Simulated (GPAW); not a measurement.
# Magnetic state of 1 ML Ni on Os(0001), fcc site, 3 substrate layers from several starts, part 2 of 2

A self-consistent run ends on one state, which hangs on the start. Several orders of 1 ML Ni on Os(0001), fcc site, 3 substrate layers are started in GPAW and their energies compared.

GPAW 26.7.0; PBE; plane waves with GPAW's PAW setups, scalar-relativistic.

So far. Step 2 (Start 1: ferro +): After 27 cycles the largest moment stands at 0.435 μB.

**3. Start 2: antiferro q=(0,1/2,0) +-**

Another pattern of signs weighs the neighbour shells otherwise.

This order needs a doubled cell of 8 atoms. Its mesh is chosen so that both cells sample the same points.

order2.py reads:

```python
import json
import numpy as np
from ase import Atoms
from ase.parallel import paropen, parprint
from gpaw import GPAW

atoms = Atoms(['Os', 'Os', 'Os', 'Os', 'Os', 'Os', 'Ni', 'Ni'],
    cell=[[2.7341, 0.0, 0.0],
         [-2.7341, 4.7356, 0.0],
         [0.0, 0.0, 20.394535]],
    scaled_positions=[[0.0, 0.0, 0.343229],
         [0.0, 0.5, 0.343229],
         [0.666667, 0.1666665, 0.449133],
         [0.666667, 0.6666665, 0.449133],
         [0.0, 0.0, 0.555036],
         [0.0, 0.5, 0.555036],
         [0.333333, 0.3333335, 0.656771],
         [0.333333, 0.8333335, 0.656771]],
    pbc=True,
    magmoms=[0.0, 0.0, 0.0, 0.0, 0.0, 0.0, 1.0, -1.0])
atoms.calc = GPAW(mode={'name': 'pw', 'ecut': 500},
    xc='PBE',
    kpts={'size': (14, 7, 1), 'gamma': True},
    occupations={'name': 'fermi-dirac', 'width': 0.05},
    convergence={'density': 1e-05, 'energy': 1e-05},
    maxiter=250,
    symmetry={'tolerance': 1e-4},
    txt='order2.txt')
e = atoms.get_potential_energy(force_consistent=True)
res = {'free_energy': e, 'energy_sigma0': atoms.get_potential_energy(), 'fermi_energy': atoms.calc.get_fermi_level()}
res['moments'] = atoms.get_magnetic_moments().tolist()
res['total'] = atoms.get_magnetic_moment()
parprint('site moments (muB):', np.round(res['moments'], 3))
parprint(f"total moment: {res['total']:.3f} muB")
parprint(f'free energy: {e:.6f} eV')
atoms.calc.write('order2.gpw')
with paropen('results.json', 'w') as f:
    json.dump(res, f)
```

On the command line:

```sh
> OMP_NUM_THREADS=1 mpirun -n 4 gpaw python order2.py > order2.log
```

Numbers of over 12 decimals in the logs are rounded to 6 here.

What it wrote:

```text
site moments (muB): [-0.     0.    -0.     0.     0.    -0.    -0.     0.001]
total moment: 0.000 muB
free energy: -77.102469 eV

--- order2.txt ---
Input parameters:
  mode=PW(ecut=500),
  convergence={'density': 1e-05, 'energy': 1e-05},
  kpts=MonkhorstPack(size=(14, 7, 1), gamma=True),
  maxiter=250,
  occupations=Occupations(name='fermi-dirac', width=0.05),
  symmetry=Symmetry(tolerance=0.0001),
  xc=XC(name='PBE')

Diagonalizing LCAO Hamiltonian
Converting LCAO to pw mode

          Ni
            Ni

         Os

           Os
             Os
               Os

         Os
           Os

Atoms  # Å, Bohr magnetons
|   | symbol |         x |        y |         z |    initial magnetic moments |
|---|--------|-----------|----------|-----------|-----------------------------|
| 0 |     Os |  0.000000 | 0.000000 |  6.999996 | ( 0.0000,  0.0000,  0.0000) |
| 1 |     Os | -1.367050 | 2.367800 |  6.999996 | ( 0.0000,  0.0000,  0.0000) |
| 2 |     Os |  1.367051 | 0.789266 |  9.159859 | ( 0.0000,  0.0000,  0.0000) |
| 3 |     Os |  0.000001 | 3.157066 |  9.159859 | ( 0.0000,  0.0000,  0.0000) |
| 4 |     Os |  0.000000 | 0.000000 | 11.319701 | ( 0.0000,  0.0000,  0.0000) |
| 5 |     Os | -1.367050 | 2.367800 | 11.319701 | ( 0.0000,  0.0000,  0.0000) |
| 6 |     Ni | -0.000001 | 1.578534 | 13.394539 | ( 0.0000,  0.0000,  1.0000) |
| 7 |     Ni | -1.367051 | 3.946334 | 13.394539 | ( 0.0000,  0.0000, -1.0000) |

Unit cell  # Å
| periodic |         x |        y |         z |   lengths |     angles |
|----------|-----------|----------|-----------|-----------|------------|
|      yes |  2.734100 | 0.000000 |  0.000000 |  2.734100 |  90.000000 |
|      yes | -2.734100 | 4.735600 |  0.000000 |  5.468200 |  90.000000 |
|      yes |  0.000000 | 0.000000 | 20.394535 | 20.394535 | 120.000001 |

Number of symmetries: 1

BZ-sampling:
  Number of BZ points: 98
  Number of IBZ points: 50

  Monkhorst-Pack size: [14, 7, 1]
  Monkhorst-Pack shift: [0.035714, 0.0, 0.0]

Plane wave coefficients: 6762
Cutoff: 500.0 eV

Spin-components: 2 (collinear spins)
Bands:           74
Projectors:      48
Spin-degeneracy: 1
Datatype:        complex128

Parallelization:
  kpt:    4
  domain: 1
  band:   1

Density:
  Valence electrons: 116.0
  Components: 2
  Grid points: [ 15  30 108]
  Charge: 0.0  # |e|

Potential:
  Grid points: [ 15  30 108]

[... setups left out ...]
Reference energy: -2896279.739126  # eV

eigensolver:
  PPCG
  Converge bands: occupied
  niter=2

density mixing:
  MSR1-Mixer
  Pratt-step length: 0.05
  Maximum mixing coefficient: 0.75
  Old densities: 10
  SVD Regularization: 0.005
  Good broyden scale: 1.0
  Trust region scale: 1.0
  Backstep threshold: 4.0
  History deletion threshold: 6.0
  Fourier metric: weight=20.0, sigma=0.015

occupation numbers:
  Fermi-Dirac:
    width: 0.0500  # eV

poisson solver:
  ecut: 4000.0  # eV

xc functional:
  name: PBE with 2 nearest neighbor stencil

convergence criteria:
- Maximum integral of absolute [dens]ity change: 1e-05 electrons / valence electron
- Maximum [total energy] change in last 3 cyles: 1e-05 eV / valence electron
- Maximum integral of absolute [eigenst]ate change: 4e-08 eV^2 / valence electron
maximum number of iterations: 250

SCF iterations
|iter     |      energy | eigst |  dens |  magmom |
|---------|-------------|-------|-------|---------|
|iter:   1|       0s |  -81.958778 | +0.66 |       |  +0.0000|
|iter:   2|      13s |  -89.141064 | -0.29 | -1.04 |  +0.0000|
|iter:   3|      26s |  -79.377277 | -0.89 | -0.81 |  +0.0000|
|iter:   4|      39s |  -78.170525 | -1.58 | -1.11 |  +0.0000|
|iter:   5|      52s |  -79.382297 | -1.01 | -1.25 |  -0.0000|
|iter:   6|      65s |  -77.345314 | -1.67 | -1.17 |  -0.0000|
|iter:   7|      78s |  -77.053330 | -1.64 | -1.45 |  -0.0000|
|iter:   8|      91s |  -76.945537 | -1.82 | -1.56 |  +0.0000|
|iter:   9|     104s |  -77.072678 | -1.96 | -1.71 |  -0.0000|
|iter:  10|     117s |  -77.030117 | -2.38 | -1.71 |  +0.0000|
[... 25 iterations left out ...]
|iter:  36|     456s |  -77.064371c| -6.94 | -4.15 |  +0.0001|
|iter:  37|     469s |  -77.064363c| -7.51c| -4.55 |  +0.0001|
|iter:  38|     482s |  -77.064353c| -7.63c| -4.66 |  +0.0001|
|iter:  39|     495s |  -77.064381c| -7.58c| -4.57 |  +0.0001|
|iter:  40|     508s |  -77.064259c| -6.64 | -4.54 |  +0.0001|
|iter:  41|     515s |  -77.064251c| -7.59c| -3.76 |  +0.0001|
|iter:  42|     528s |  -77.064288c| -7.70c| -3.73 |  +0.0001|
|iter:  43|     541s |  -77.064354c| -7.12 | -3.92 |  +0.0001|
|iter:  44|     554s |  -77.064365c| -7.62c| -4.72 |  +0.0001|
|iter:  45|     564s |  -77.064365c| -7.72c| -5.22c|  +0.0001|

Converged in 45 steps
Energy contributions relative to reference atoms: (reference = -2896279.739126)

Energy contributions:
  Kinetic:          -3.782082
  Coulomb:          -2.793112
  Zero:             -0.896316
  External:          0.000000
  Xc:              -69.554751
  Entropy:          -0.076208
  Spinorbit:         0.000000
  ----------------------------
  Free energy:     -77.102469
  Extrapolated:    -77.064365

dipole moment: (-15.872532, -35.912300, 0.092521)  # |e|*Ang

Total magnetic moment: (0.000000, 0.000000, 0.000128)

Local magnetic moments
|        x |        y |         z |
|----------|----------|-----------|
| 0.000000 | 0.000000 | -0.000034 |  # Os   0
| 0.000000 | 0.000000 |  0.000037 |  # Os   1
| 0.000000 | 0.000000 | -0.000043 |  # Os   2
| 0.000000 | 0.000000 |  0.000039 |  # Os   3
| 0.000000 | 0.000000 |  0.000100 |  # Os   4
| 0.000000 | 0.000000 | -0.000089 |  # Os   5
| 0.000000 | 0.000000 | -0.000453 |  # Ni   6
| 0.000000 | 0.000000 |  0.000572 |  # Ni   7

Fermi level: 2.695
Eigenvalues  # (at kpt = [0.000, 0.000, 0.000])
| band index |      eig [eV] | occ [0-1] |      eig [eV] | occ [0-1] |
|------------|---------------|-----------|---------------|-----------|
|          0 |       -60.411 |     1.000 |       -60.411 |     1.000 |
|        ... |               |           |               |           |
|         51 |         2.134 |     1.000 |         2.134 |     1.000 |
|         52 |         2.134 |     1.000 |         2.134 |     1.000 |
|         53 |         2.317 |     0.999 |         2.317 |     0.999 |
|         54 |         2.317 |     0.999 |         2.317 |     0.999 |
|         55 |         2.323 |     0.999 |         2.323 |     0.999 |
|         56 |         2.550 |     0.948 |         2.550 |     0.948 |
|         57 |         2.645 |     0.733 |         2.645 |     0.733 |
|         58 |         2.688 |     0.538 |         2.688 |     0.538 |
|         59 |         2.875 |     0.027 |         2.875 |     0.027 |
|         60 |         3.324 |     0.000 |         3.324 |     0.000 |
|         61 |         3.793 |     0.000 |         3.793 |     0.000 |
|         62 |         3.793 |     0.000 |         3.793 |     0.000 |
|         63 |         4.461 |     0.000 |         4.461 |     0.000 |
|         64 |         4.461 |     0.000 |         4.461 |     0.000 |
|         65 |         4.499 |     0.000 |         4.499 |     0.000 |
|         66 |         4.566 |     0.000 |         4.566 |     0.000 |
|        ... |               |           |               |           |
|         73 |         7.495 |     0.000 |         7.495 |     0.000 |

No gap
No difference between direct/indirect transitions
```

Run time: 9.8 min. Hardware: 4 MPI ranks of Intel Xeon Platinum 8559C (Emerald Rapids), shared host; peak memory 2.1 GiB.

Spin moment in the augmentation sphere by atom:

```
atom  spin moment in the augmentation sphere (μB)
 Os1                                       0.0000
 Os2                                       0.0000
 Os3                                       0.0000
 Os4                                       0.0000
 Os5                                       0.0001
 Os6                                      -0.0001
 Ni7                                      -0.0005
 Ni8                                       0.0006
```

Numbers from this step:

- final state: non-magnetic

It lies 5.74 meV a seeded atom over the first start.

**4. Order 3, typed as no spin polarisation**

A run without seeds gives the energy of the state without moments.

nospin.py reads:

```python
import json
import numpy as np
from ase import Atoms
from ase.parallel import paropen, parprint
from gpaw import GPAW

atoms = Atoms(['Os', 'Os', 'Os', 'Ni'],
    cell=[[2.7341, 0.0, 0.0],
         [-1.36705, 2.3678, 0.0],
         [0.0, 0.0, 20.394535]],
    scaled_positions=[[0.0, 0.0, 0.343229],
         [0.666667, 0.333333, 0.449133],
         [0.0, 0.0, 0.555036],
         [0.333333, 0.666667, 0.656771]],
    pbc=True)
atoms.calc = GPAW(mode={'name': 'pw', 'ecut': 500},
    xc='PBE',
    kpts={'size': (14, 14, 1), 'gamma': True},
    occupations={'name': 'fermi-dirac', 'width': 0.05},
    convergence={'density': 1e-05, 'energy': 1e-05},
    maxiter=250,
    symmetry={'tolerance': 1e-4},
    txt='nospin.txt')
e = atoms.get_potential_energy(force_consistent=True)
res = {'free_energy': e, 'energy_sigma0': atoms.get_potential_energy(), 'fermi_energy': atoms.calc.get_fermi_level()}
parprint(f'free energy: {e:.6f} eV')
atoms.calc.write('nospin.gpw')
with paropen('results.json', 'w') as f:
    json.dump(res, f)
```

On the command line:

```sh
> OMP_NUM_THREADS=1 mpirun -n 4 gpaw python nospin.py > nospin.log
```

What it wrote:

```text
free energy: -38.551233 eV

--- nospin.txt ---
Input parameters:
  mode=PW(ecut=500),
  convergence={'density': 1e-05, 'energy': 1e-05},
  kpts=MonkhorstPack(size=(14, 14, 1), gamma=True),
  maxiter=250,
  occupations=Occupations(name='fermi-dirac', width=0.05),
  symmetry=Symmetry(tolerance=0.0001),
  xc=XC(name='PBE')

Diagonalizing LCAO Hamiltonian
Converting LCAO to pw mode

        Ni

       Os

           Os

[...]
|          0 |       -60.359 |     2.000 |
|        ... |               |           |
|         24 |         1.149 |     2.000 |
|         25 |         1.266 |     2.000 |
|         26 |         1.266 |     2.000 |
|         27 |         2.134 |     2.000 |
[...]
|         35 |         4.461 |     0.000 |
|         36 |         4.461 |     0.000 |
|         37 |         7.453 |     0.000 |
|         38 |         7.817 |     0.000 |

No gap
No difference between direct/indirect transitions

[key lines of the parts left out:]
Free energy:     -38.551233
Converged in 21 steps
dipole moment: (-7.936293, -17.956163, 0.046251)  # |e|*Ang
Fermi level: 2.695
```

The job ended after 19 s (4 MPI ranks; peak memory 0.88 GiB; 74 s of CPU time).

Read from the output:

```
final state : non-magnetic (no spin polarisation)
```

It lies 5.74 meV a seeded atom over the first start.

**5. Energies of the orders**

These are free energies at a smearing of 0.05 eV, so its entropy term is in the differences. They are divided by the number of seeded atoms, so that cells of unlike size compare. Wavevectors q in the names are fractions of the reciprocal vectors of the first run's cell.

Orders:

```
                   start    final state  typed order kept  energy over the lowest (meV a seeded atom)  largest site moment (μB)  net moment (μB a primitive cell)  mesh matched  CPU time (s)
                 ferro +  ferromagnetic               yes                                           0                    0.4353                            0.4132           yes         170.2
antiferro q=(0,1/2,0) +-   non-magnetic                no                                       5.742                   5.72e-4                           6.38e-5           yes          2353
    no spin polarisation   non-magnetic                 -                                       5.743                         0                                 0           yes         74.36
```

**6. What came out**

- lowest state found: ferromagnetic (typed ferro +)
- largest site moment: 0.435 μB
- next state: non-magnetic, 5.74 meV a seeded atom higher
- energy gained by spin polarisation: 5.74 meV a seeded atom

What this shows: The lowest state found is ferromagnetic, reached from the start ferro +, with moments up to 0.435 μB. Spin polarisation gains little. 1 start left the typed pattern (a sign turned or a seeded moment died), so such an energy belongs to the state reached, not the one typed. This is the lowest of 3 finished starts, no proof of the ground state.

[Logs and program files are shortened in this print: banners, set-up blocks, solver, clock and traceback lines can be left out without a mark of their own.]

[Logs are printed without paths, hosts, clocks, repeated set-up lines and the standing remarks that a program may print on its own settings, such as how far it seeks lower states.]

[Hosts, paths, dates, database ids (printed as entryN), source tags and the programs' standing remarks are cut or masked in the printed files.]

[Where a cell is said to come from a database of computed structures, the database is the Materials Project.]
